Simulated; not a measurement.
# C(111) slab, H on the bottom face (272 atoms): cheaper and dearer calculations compared, part 2 of 2

One fixed geometry of C(111) slab, H on the bottom face (272 atoms) is solved on a ladder of settings. A setting counts as converged where the r.m.s. difference of forces stays under 1 % of the r.m.s. force.

Kohn-Sham DFT, PBE+D4, PAW (set soft_2), plane waves.

The cell: 256 C and 16 H. Beside vacuum, support functions can miss their usual error bounds without a warning. The main run has no spin polarisation.

So far. Step 3 (Functional r2SCAN+D4 (500 eV)): Forces differ from the reference by 68 meV/Å r.m.s., 5.2 % of their size. It took 19 min and 25 cycles; the reference's time can't be set against it, since the two runs asked for unlike analyses. Step 4 (Cutoff 250 eV): Forces differ from the reference by 129 meV/Å r.m.s., 9.9 % of their size, far over a tolerance of 1 %; the energy by +394 meV/atom. The setting is coarser than the default on purpose.

## (5) Support functions medium

With localised support functions most steps grow linearly with size, though the diagonalisation grows faster unless the density matrix is cut; this run measures error and cost at this size.

This step: Kohn-Sham DFT, PBE+D4, PAW (set soft_2), localised support functions (medium).

The input, input.yaml:

```yaml
crystal:
  lattice:
    - [10.089, 0.0, 0.0]
    - [-5.0445, 8.73733, 0.0]
    - [0.0, 0.0, 26.02071]
  atoms:
    [... the 272 atom lines of step 2 ...]
kpoints:
  mp_grid: { grid: [2, 2, 1] }
hamiltonian:
  xc: pbe
  dispersion: d4
scf:
  occupations: { method: fermi_dirac, width: 0.05 }
  eigensolver: { kind: { support_functions: { accuracy: medium } } }
  mixing: { beta: 0.2 }
  max_iter: 150
output:
  forces: true
  eigenvalues: true
```

Launch:

```console
dft run input.yaml --threads 8 --pin off --max-ram 15872MiB --backend cpu --events-out ev --progress --plain --runs-dir out
```

Numbers of over 12 decimals in the logs are rounded to 6 here.

Log:

```text
Warning: scf.eigensolver.kind.support_functions: disabling space-group detection — the functions' gradient is summed over unrotated k-points, so no spatial operation reduces the k-mesh or symmetrises the density; time reversal is kept, so that k and −k are solved as one point where they differ and the mesh holds both, and exact exchange and, on two spinor components, a DFT+U term hold to it where the run has them: [...]
settings of this run that can trade accuracy for cost: scf.eigensolver.kind.support_functions [...]
[...]
Crystal: 272 atoms, lattice volume = 2293.750 Å³
Basis set: ecut = 420 eV, 44883 PW (Γ), exchange–correlation on 144×144×360 points (8 copies of the dense FFT grid, shifted against one another)
Bands: 624, of which v1, the nominal top of the filled ones, is band 520 counted from 1 (519 counted from 0)
Symmetry: 1 space group operations
k-points: 4
[...]
SCF iter   1: F=—  HF=-64487.771112 eV  |F-HF|=—  |Δ(HF+E_count)|=         —  Δρ=9.87e-2  dr2=1.73e2  ethr=1.00e-1
[...]
SCF iter  25: F=—  HF=-64472.018597 eV  |F-HF|=—  |Δ(HF+E_count)|=   4.65e-6  Δρ=1.48e-5  dr2=7.76e-6  ethr=1.32e-9  κ⁻¹=2.4e-4(r=7)
SCF iter  26: F=-64472.018597 eV  HF=-64472.018599 eV  |F-HF|=1.42e-6  |Δ(HF+E_count)|=   1.64e-6  Δρ=1.20e-5  dr2=5.00e-6  ethr=7.46e-10
SCF 1 converged in 26 iterations: F = -64472.046042 eV  dr2 = 5.00e-6
[...]
SCF converged after 26 iterations
Stability not checked: this state was not tested for a lower state beside it, because the mixer in use, unlike msr1, does not test its closes by its own steps (another_mixer; see scf.mixing.algorithm and scf.lower_state_search)
Free energy (F): -64472.046042 eV
[...]
Internal energy: -64471.336895 eV  (E = F + TS)
E sigma→0 (E₀):  -64471.691468 eV
Entropy (-TS):   -0.709147 eV (-2.607 meV/atom)
Fermi energy:    7.485976 eV
[...]
Σ components = -64472.046042   (vs F -64472.046042, Δ=0.00e0)
--- Forces (eV/Å), atoms counted from 1 ---
  atom   1  C     -1.00732334     0.31265768    -1.14504024
  atom   2  C      0.58928932    -0.46877085     4.77520690
  atom   3  C      1.33334469    -0.36546534    -1.85252096
  atom   4  C     -0.45005294     1.32583857     0.08601269
[...]
atom 272  H      0.06023635    -0.04947376    -0.81542453
  max |Σ_I F_I| component: 1.91e-2 eV/Å
--- Band table (eV) ---
[...]
```

The job ended after 6.8 min (8 threads of Arm Neoverse V1, shared host; peak memory 5.8 GiB).

The program notes that the band table was not solved further than the SCF left it and it switched symmetry off.

Keys that differ from the reference: support_functions.accuracy = "medium", scf.max_iter = 150 and scf.mixing.beta = 0.2.

Forces differ from the reference by 1.8 meV/Å r.m.s., 0.14 % of their size, well within a tolerance of 1 %; the energy by -3.9 meV/atom.

## (6) Γ point alone

Dropping to Γ tests how far the cell itself samples the zone.

This step: Kohn-Sham DFT, PBE+D4, PAW (set soft_2), plane waves.

input.yaml, the sections that differ from step 5:

```yaml
kpoints:
  mp_grid: { grid: [1, 1, 1] }
scf:
  occupations: { method: fermi_dirac, width: 0.05 }
output:
  forces: true
  populations: true
  dos:
    method: { smearing: { sigma: 0.15 } }
    de: 0.1
    projected:
      site_lists:
        C: [C]
        H: [H]
        hydrogen: [256, 257, 258, 259, 260, 261, 262, 263, 264, 265, 266, 267, 268, 269, 270, 271]
  eigenvalues: true
# crystal, hamiltonian: as in step 5
```

Log:

```text
[...]
Crystal: 272 atoms, lattice volume = 2293.750 Å³
Basis set: ecut = 420 eV, 44883 PW (Γ), exchange–correlation on 144×144×360 points (8 copies of the dense FFT grid, shifted against one another)
Bands: 792, of which v1, the nominal top of the filled ones, is band 520 counted from 1 (519 counted from 0)
Symmetry: 1 space group operations
[...]
k-points: 1
[...]
SCF iter   1: F=—  HF=-64467.272273 eV  |F-HF|=—  |Δ(HF+E_count)|=         —  Δρ=2.38e-2  dr2=1.85e2  ethr=1.77e-3  ⟨swp⟩=9.0  Hψ=4005  notcnv=0  defer=248
[...]
SCF iter  31: F=-64462.227895 eV  HF=-64462.227895 eV  |F-HF|=7.46e-8  |Δ(HF+E_count)|=   7.21e-9  Δρ=1.41e-6  dr2=8.77e-8  ethr=9.62e-12  ⟨swp⟩=31.0  Hψ=6833  notcnv=0
SCF 1 converged in 31 iterations: F = -64462.227895 eV  dr2 = 8.77e-8
[...]
SCF converged after 31 iterations
Free energy (F): -64462.227895 eV
[...]
Internal energy: -64461.413033 eV  (E = F + TS)
E sigma→0 (E₀):  -64461.820464 eV
Entropy (-TS):   -0.814861 eV (-2.996 meV/atom)
Fermi energy:    7.426459 eV
[...]
--- Forces (eV/Å), atoms counted from 1 ---
  atom   1  C     -1.02419239     0.33055145    -1.20356151
  atom   2  C      0.61934500    -0.48369654     4.86985582
  atom   3  C      1.34037346    -0.39671039    -1.88887704
  atom   4  C     -0.42930699     1.34710401     0.14126769
  atom   5  C      0.08910612    -1.50770320     0.05229967
  atom   6  C     -1.03896339     1.52534346     2.30916936
  atom   7  C      0.30990261     1.06299126    -1.57259346
  atom   8  C     -0.46257364    -3.75776404    -0.84060602
  atom   9  C     -0.49901553    -1.25099215    -0.97529817
  atom  10  C     -0.30098886    -0.06862620    -0.09355415
  atom  11  C     -0.05144171    -0.07758150    -0.00440453
  atom  12  C      2.23797418     0.31596562     2.21732786
  atom  13  C     -0.65643254    -0.63063208     0.67259555
  atom  14  C     -0.39392388     0.09511073    -1.06176709
[...]
atom 271  H      0.04453989    -0.06906502    -0.15472623
  atom 272  H      0.05843640    -0.05028190    -0.82408566
  max |Σ_I F_I| component: 6.81e-5 eV/Å
--- Band table (eV) ---
[...]
--- Löwdin populations: 272 sites ---
  site symbol       q [e]
     0      C      3.9652
     1      C      4.1549
     2      C      3.9850
[...]
271      H      0.8317
  spilling = 0.004360 (of n_electrons = 1040.000000)
```

Run time: 2 min. Hardware: 8 threads; peak memory 4.3 GiB.

Forces differ from the reference by 41 meV/Å r.m.s., 3.1 % of their size, over a tolerance of 1 %; the energy by +32 meV/atom. The setting is coarser than the default on purpose.

## (7) The ladder side by side

Differences are against the plane-wave reference (Kohn-Sham DFT, PBE+D4, PAW (set soft_2), plane waves), whose r.m.s. force component is 1.30 eV/Å. Energies are set beside the reference only for runs with its functional, potentials and electron count. Times are for 8 threads of Arm Neoverse V1, shared host. The reference's time includes the DOS and grids, which some other runs skip.

```tsv
run	Δ force, r.m.s. (meV/Å)	share of r.m.s. force (%)	Δ energy (meV/atom)	cycles	time	host memory (GiB)
reference	-	-	-	26	9.7 min	12
functional r2SCAN+D4 (500 eV)	68.2	5.23	-	25	19 min	14
cutoff 250 eV	129	9.92	394	27	5.7 min	9.8
support functions medium	1.78	0.136	-3.92	26	6.8 min	5.8
Γ point alone	40.6	3.11	32.2	31	2 min	4.3
```

## (8) The reference in detail

With the settings judged, the reference run is read for its physics.

Neighbours are counted within 1.85 Å (C-C), 1.34 Å (C-H).

Length of the force by element and coordination:

```tsv
element	coordination	atoms	mean length of the force (eV/Å)	spread	least	most
C	all	256	2.00	1.16	0.147	5.71
C	3	16	4.19	0.174	3.91	4.44
C	4	240	1.86	1.04	0.147	5.71
H	all	16	0.856	0.604	0.176	2.56
```

Löwdin charges by element and coordination (they lack the spilled electrons, 0.017 e an atom on average):

```tsv
element	coordination	atoms	mean charge (e)	spread	least	most
C	all	256	0.0075	0.0393	-0.154	0.0651
C	3	16	0.0087	0.0227	-0.0445	0.0482
C	4	240	0.0075	0.0401	-0.154	0.0651
H	all	16	0.166	0.0089	0.152	0.186
```

By region:

```tsv
region	atoms	mean length of the force (eV/Å)
slab	256	2.00
hydrogen	16	0.856
```

Density of states as counts of states in windows of 1 eV (from the Fermi level), total and the larger projections:

```tsv
from (eV)	to (eV)	total	C p	C s
-18	-17	39.0	16.1	22.4
-17	-16	40.9	16.2	24.3
-16	-15	39.6	16.3	22.9
-15	-14	36.1	16.7	19.0
-14	-13	31.9	19.8	11.5
-13	-12	58.5	38.7	19.0
-12	-11	54.4	36.0	17.4
-11	-10	35.9	25.4	9.6
-10	-9	58.9	47.8	10.0
-9	-8	69.3	58.6	9.2
-8	-7	87.9	78.0	8.4
-7	-6	94.1	85.9	6.1
-6	-5	94.9	88.1	4.7
-5	-4	85.1	80.4	3.2
-4	-3	64.4	61.7	1.8
-3	-2	33.6	32.2	1.0
-2	-1	14.7	14.3	0.2
-1	0	17.3	14.9	2.2
0	1	16.5	14.5	1.8
1	2	0.0	0.0	0.0
2	3	3.5	0.5	0.2
3	4	15.3	5.9	4.2
4	5	42.0	20.9	10.8
```

Between -23 and -18 eV lie 83 more states.

The levels nearest the highest filled one (over half full), pooled over k-points and spins:

```tsv
level less the highest filled one (eV)	occupation
-0.0213	1.26
-0.0152	1.20
-0.0076	1.12
-0.0061	1.11
-0.0026	1.07
0	1.05
0.0062	0.988
0.0085	0.965
0.0167	0.884
0.0191	0.86
0.0263	0.79
0.0303	0.752
```

Planar average of the electrostatic potential energy along the normal, with the Fermi level as zero, after a running mean with a triangular window 4 Å wide at its base:

```tsv
height (Å)	potential energy (eV)
0.0	4.29
0.7	4.03
1.4	3.76
2.2	3.49
2.9	3.09
3.8	1.98
4.5	-0.66
5.2	-4.85
5.9	-8.78
6.6	-11.24
7.4	-11.70
8.1	-11.87
8.8	-11.94
9.5	-11.95
10.4	-12.04
11.1	-12.02
11.9	-12.05
12.6	-12.12
13.3	-12.13
14.0	-12.21
14.7	-12.31
15.5	-12.28
16.3	-12.26
17.1	-12.18
17.8	-12.11
18.5	-12.07
19.2	-11.82
19.9	-11.27
20.7	-9.54
21.4	-5.41
22.1	-0.45
23.0	3.99
23.7	4.96
24.4	4.85
25.2	4.61
25.9	4.34
```

Valence density in the ca plane at fractional y = 0.000, with atoms of C and H within 0.2 Å of it. It is the smooth field of the valence electrons, not physical close to the nuclei.

Values in e/Å³, 13 rows by 16 columns, each cell a mean:
```
0.0 0.0 0.0 0.0 0.1 0.7 1.1 0.3 0.4 0.3 1.0 0.9 1.1 0.4 0.4 0.3
0.0 0.0 0.0 0.0 0.0 0.2 0.6 0.4 1.1 0.5 0.7 0.3 0.6 0.5 1.0 0.6
0.0 0.0 0.0 0.0 0.2 1.1 1.3 0.3 0.3 0.2 1.1 1.1 1.3 0.4 0.3 0.2
0.0 0.0 0.0 0.0 0.2 1.1 1.4 0.3 0.3 0.2 1.2 1.2 1.4 0.4 0.3 0.2
0.0 0.0 0.0 0.0 0.0 0.2 0.7 0.4 1.1 0.5 0.7 0.3 0.6 0.5 1.0 0.7
0.0 0.0 0.0 0.0 0.1 0.7 1.1 0.3 0.5 0.3 1.0 0.9 1.1 0.4 0.4 0.3
0.0 0.0 0.0 0.0 0.2 1.4 1.5 0.2 0.2 0.2 1.2 1.5 1.6 0.4 0.2 0.2
0.0 0.0 0.0 0.0 0.0 0.3 0.8 0.4 0.9 0.4 0.7 0.4 0.7 0.5 0.8 0.6
0.0 0.0 0.0 0.0 0.1 0.4 0.9 0.3 0.7 0.4 0.8 0.6 0.9 0.5 0.7 0.5
0.0 0.0 0.0 0.0 0.2 1.6 1.5 0.2 0.2 0.2 1.2 1.5 1.6 0.4 0.2 0.1
0.0 0.0 0.0 0.0 0.1 0.5 0.9 0.3 0.7 0.3 0.8 0.6 0.9 0.4 0.6 0.4
0.0 0.0 0.0 0.0 0.0 0.2 0.7 0.4 0.9 0.4 0.7 0.4 0.7 0.5 0.9 0.6
0.0 0.0 0.0 0.0 0.2 1.4 1.4 0.2 0.2 0.2 1.2 1.4 1.6 0.4 0.2 0.2
```
Columns run along c (16.0 Å, from fractional 0.00 to 0.61 of the cell), rows up along a (10.1 Å). Atoms in or near the plane, at fractional coordinates: C at (0.23, 0.25), C at (0.41, 0.25), C at (0.47, 0.25), C at (0.23, 0.50), C at (0.41, 0.50), C at (0.47, 0.50), C at (0.23, 0.75), C at (0.41, 0.75), C at (0.47, 0.75), C at (0.23, 0.00), C at (0.41, 0.00), C at (0.47, 0.00), H at (0.19, 0.25), H at (0.19, 0.50) and more.

Electrostatic potential energy in the ca plane at fractional y = 0.000, with atoms of C and H within 0.2 Å of it. With pseudopotentials it is smooth inside the atoms' cores, unlike the true potential.

Ten even steps from '0' (-54 eV) to '9' (12 eV):
```
9999999999999966600599999999972048512799999999
9999999999999999877899988899987688877889988899
9999999999999999998889887789888899988789887789
9999999999999999998889877789888899988789877789
9999999999999999988889988889988889888889888889
9999999999999977722689999999974258623799999999
9999999999999922400389999999950017200599999999
9999999999999955500489999999960037400699999999
9999999999999999866889998999986578756899988999
9999999999999999998889888889878899988889887888
9999999999999999998789877788877899988788877788
9999999999999999988889988889888889988889888889
9999999999999999854799999899985358745899998899
9999999999999834500489999999960017300599999999
9999999999999834400489999999970017300599999999
9999999999999988744789999999986468734799988999
9999999999999999988889988889888889888889888889
9999999999999999998789887789877899988788877788
9999999999999999998889988889888899988889887889
9999999999999999866899999899986578856899998899
9999999999999955500599999999971027400589999999
9999999999999822300499999999960007300489999999
9999999999999987623799999999984258623799999999
9999999999999999988889988899988889888889888889
9999999999999999998789887789888899988789877788
9999999999999999998889887789888899988789877788
9999999999999999877899998899987788867889988889
9999999999999966611699999999972048401689999999
9999999999999813400389999999960017200599999999
```
Columns run along c (16.0 Å, from fractional 0.00 to 0.61 of the cell; values clipped at the 3rd and 97th percentile), rows up along a (10.1 Å). Atoms in or near the plane, at fractional coordinates: C at (0.23, 0.25), C at (0.41, 0.25), C at (0.47, 0.25), C at (0.23, 0.50), C at (0.41, 0.50), C at (0.47, 0.50), C at (0.23, 0.75), C at (0.41, 0.75), C at (0.47, 0.75), C at (0.23, 0.00), C at (0.41, 0.00), C at (0.47, 0.00), H at (0.19, 0.25), H at (0.19, 0.50) and more.

Mean Löwdin charges: C +0.01, H +0.17 e (they miss 0.44 % of the electrons, so they add up to more than the cell's charge). Charges this small depend on the projection, at times even in sign. Within 0.4 eV of the Fermi level the largest share is C p (87 % of the projected weight). The potential slopes across the vacuum by 0.36 eV/Å: the slab bears a dipole, and with periodic images along the normal there is no flat vacuum level to read.

## (9) Structure statistics

Bonds and neighbours are counted at the geometry of the runs.

Normalised to the volume that the atoms fill. g(r), total and by pair (bins of 0.2 Å):

```tsv
r (Å)	total	C-C	C-H	H-H
1.00	0.18	0.00	1.62	0.00
1.20	0.05	0.00	0.49	0.00
1.40	0.25	0.28	0.00	0.00
1.60	3.32	3.75	0.00	0.00
1.80	0.00	0.00	0.00	0.00
2.00	0.00	0.00	0.00	0.00
2.20	0.17	0.00	1.58	0.00
2.40	0.92	1.00	0.00	7.30
2.60	3.11	3.38	0.13	30.10
2.80	0.27	0.07	1.85	0.00
3.00	2.66	3.01	0.00	0.00
3.20	0.01	0.00	0.10	0.00
3.40	0.14	0.01	1.14	0.00
3.60	0.90	1.01	0.05	0.00
3.80	1.08	1.22	0.03	0.00
4.00	0.55	0.57	0.45	0.00
4.20	0.15	0.02	1.15	0.00
4.40	2.49	2.70	0.46	12.47
4.60	1.44	1.54	0.64	0.00
4.80	0.02	0.02	0.08	0.00
5.00	0.98	0.99	0.61	9.15
5.20	1.39	1.48	0.73	0.19
5.40	0.41	0.35	0.89	0.00
5.60	1.35	1.49	0.23	0.00
5.80	0.66	0.74	0.05	0.00
6.00	0.07	0.02	0.50	0.00
6.20	0.46	0.43	0.68	0.00
6.40	1.12	1.18	0.68	0.00
```

Bonds by pair of elements; cutoffs follow the first minimum of g(r), held within bounds set by covalent radii, and pairs that aren't listed don't count as bonded:

```tsv
pair A-B	cutoff (Å)	bonds	mean length (Å)	spread (Å)	shortest (Å)	B about A	A about B
C-C	1.85	496	1.54	0.028	1.46	3.88	3.88
C-H	1.34	16	1.08	0.022	1.03	0.062	1
```

How many atoms have how many bonded neighbours:

```tsv
element	mean	1	3	4
C	3.94	0	16	240
H	1	16	0	0
```

With the cutoffs above, 94 % of C atoms have 4 and all H atoms have 1 bonded neighbour.

A closer look about C121, picked at random: 17 atoms, nearest first, numbered in the order of the input, with positions taken from that point.

```tsv
atom	x	y	z	distance (Å)	bonds	Löwdin charge (e)	Fx	Fy	Fz (eV/Å)
C121	0.00	0.00	0.00	0.00	4	0.02	-1.97	0.20	-1.81
C124	-0.04	0.00	1.49	1.49	4	0.02	1.11	0.64	1.89
C122	1.19	0.72	-0.55	1.49	4	0.02	2.24	1.30	0.51
C106	-0.01	-1.43	-0.56	1.53	4	0.01	-0.43	-1.20	0.80
C58	-1.31	0.74	-0.54	1.60	4	0.01	0.34	-0.17	-0.37
C107	-1.27	-0.73	2.01	2.49	4	0.02	-1.15	0.04	0.40
C169	1.23	-2.17	-0.01	2.49	4	0.01	0.01	0.18	-0.68
C185	2.49	0.03	-0.01	2.49	4	0.02	-0.36	-1.19	-0.99
C171	1.23	-0.73	2.04	2.50	4	0.02	-0.62	0.56	-0.98
C123	-0.01	1.49	2.01	2.50	4	0.02	-1.64	-1.24	0.30
C119	1.22	0.73	-2.08	2.52	4	0.01	-0.92	-0.55	-0.78
C137	1.25	2.21	-0.02	2.54	4	0.01	-1.85	-0.46	-0.58
C73	-1.30	2.19	-0.07	2.55	4	0.02	-0.14	0.57	1.35
C103	0.01	-1.47	-2.09	2.55	4	0.02	-1.47	2.27	0.75
C105	-1.31	-2.19	-0.04	2.55	4	0.01	0.94	0.86	0.10
C57	-2.56	0.03	-0.03	2.56	4	0.02	0.51	-1.12	0.15
C55	-1.33	0.72	-2.07	2.57	4	0.01	1.01	0.72	-0.76
```

The column of bonds counts only the pairs C-C within 1.85 Å, C-H within 1.34 Å; other neighbours, such as metal atoms beside each other in a compound, aren't counted, and periodic images can show an atom twice.

## (10) Outcome

* free energy per atom: -237.0257 eV/atom
* r.m.s. force component: 1.304 eV/Å
* wall time of the 5 DFT runs: 43 min

**Reading.** No finished run tests a higher cutoff or a denser k-mesh on its own, so convergence there is open, and in a cell without a clear gap sampling can be the largest error. Of the numerical variants, support functions medium (0.14 %) stays within 1 % of the reference; Γ point alone (3.1 %) and cutoff 250 eV (9.9 %) lie over 1 %. The change to functional r2SCAN+D4 (500 eV) moves the forces by 68 meV/Å r.m.s. (5.2 %). Differences between support functions and plane waves include what basis error the plane-wave run still has.

61 levels are partly filled, by over 2 % (on the run's k-points): no clear gap opens at this level. Levels of broken or missing bonds inside a gap of the host would look the same. With the cutoffs above, 94 % of C atoms have 4 and all H atoms have 1 bonded neighbour.

What to keep in mind: The geometry was built by rule, was displaced at random and isn't relaxed at this level: its force components are 1.3 eV/Å r.m.s. The slab bears a dipole and has periodic images along its normal, so a spurious field crosses the vacuum.

[Logs are printed without paths, hosts, clocks, repeated set-up lines and the standing remarks that a program may print on its own settings, such as how far it seeks lower states.]

[Hosts, paths, dates, database ids (printed as entryN), source tags and the programs' standing remarks are cut or masked in the printed files.]
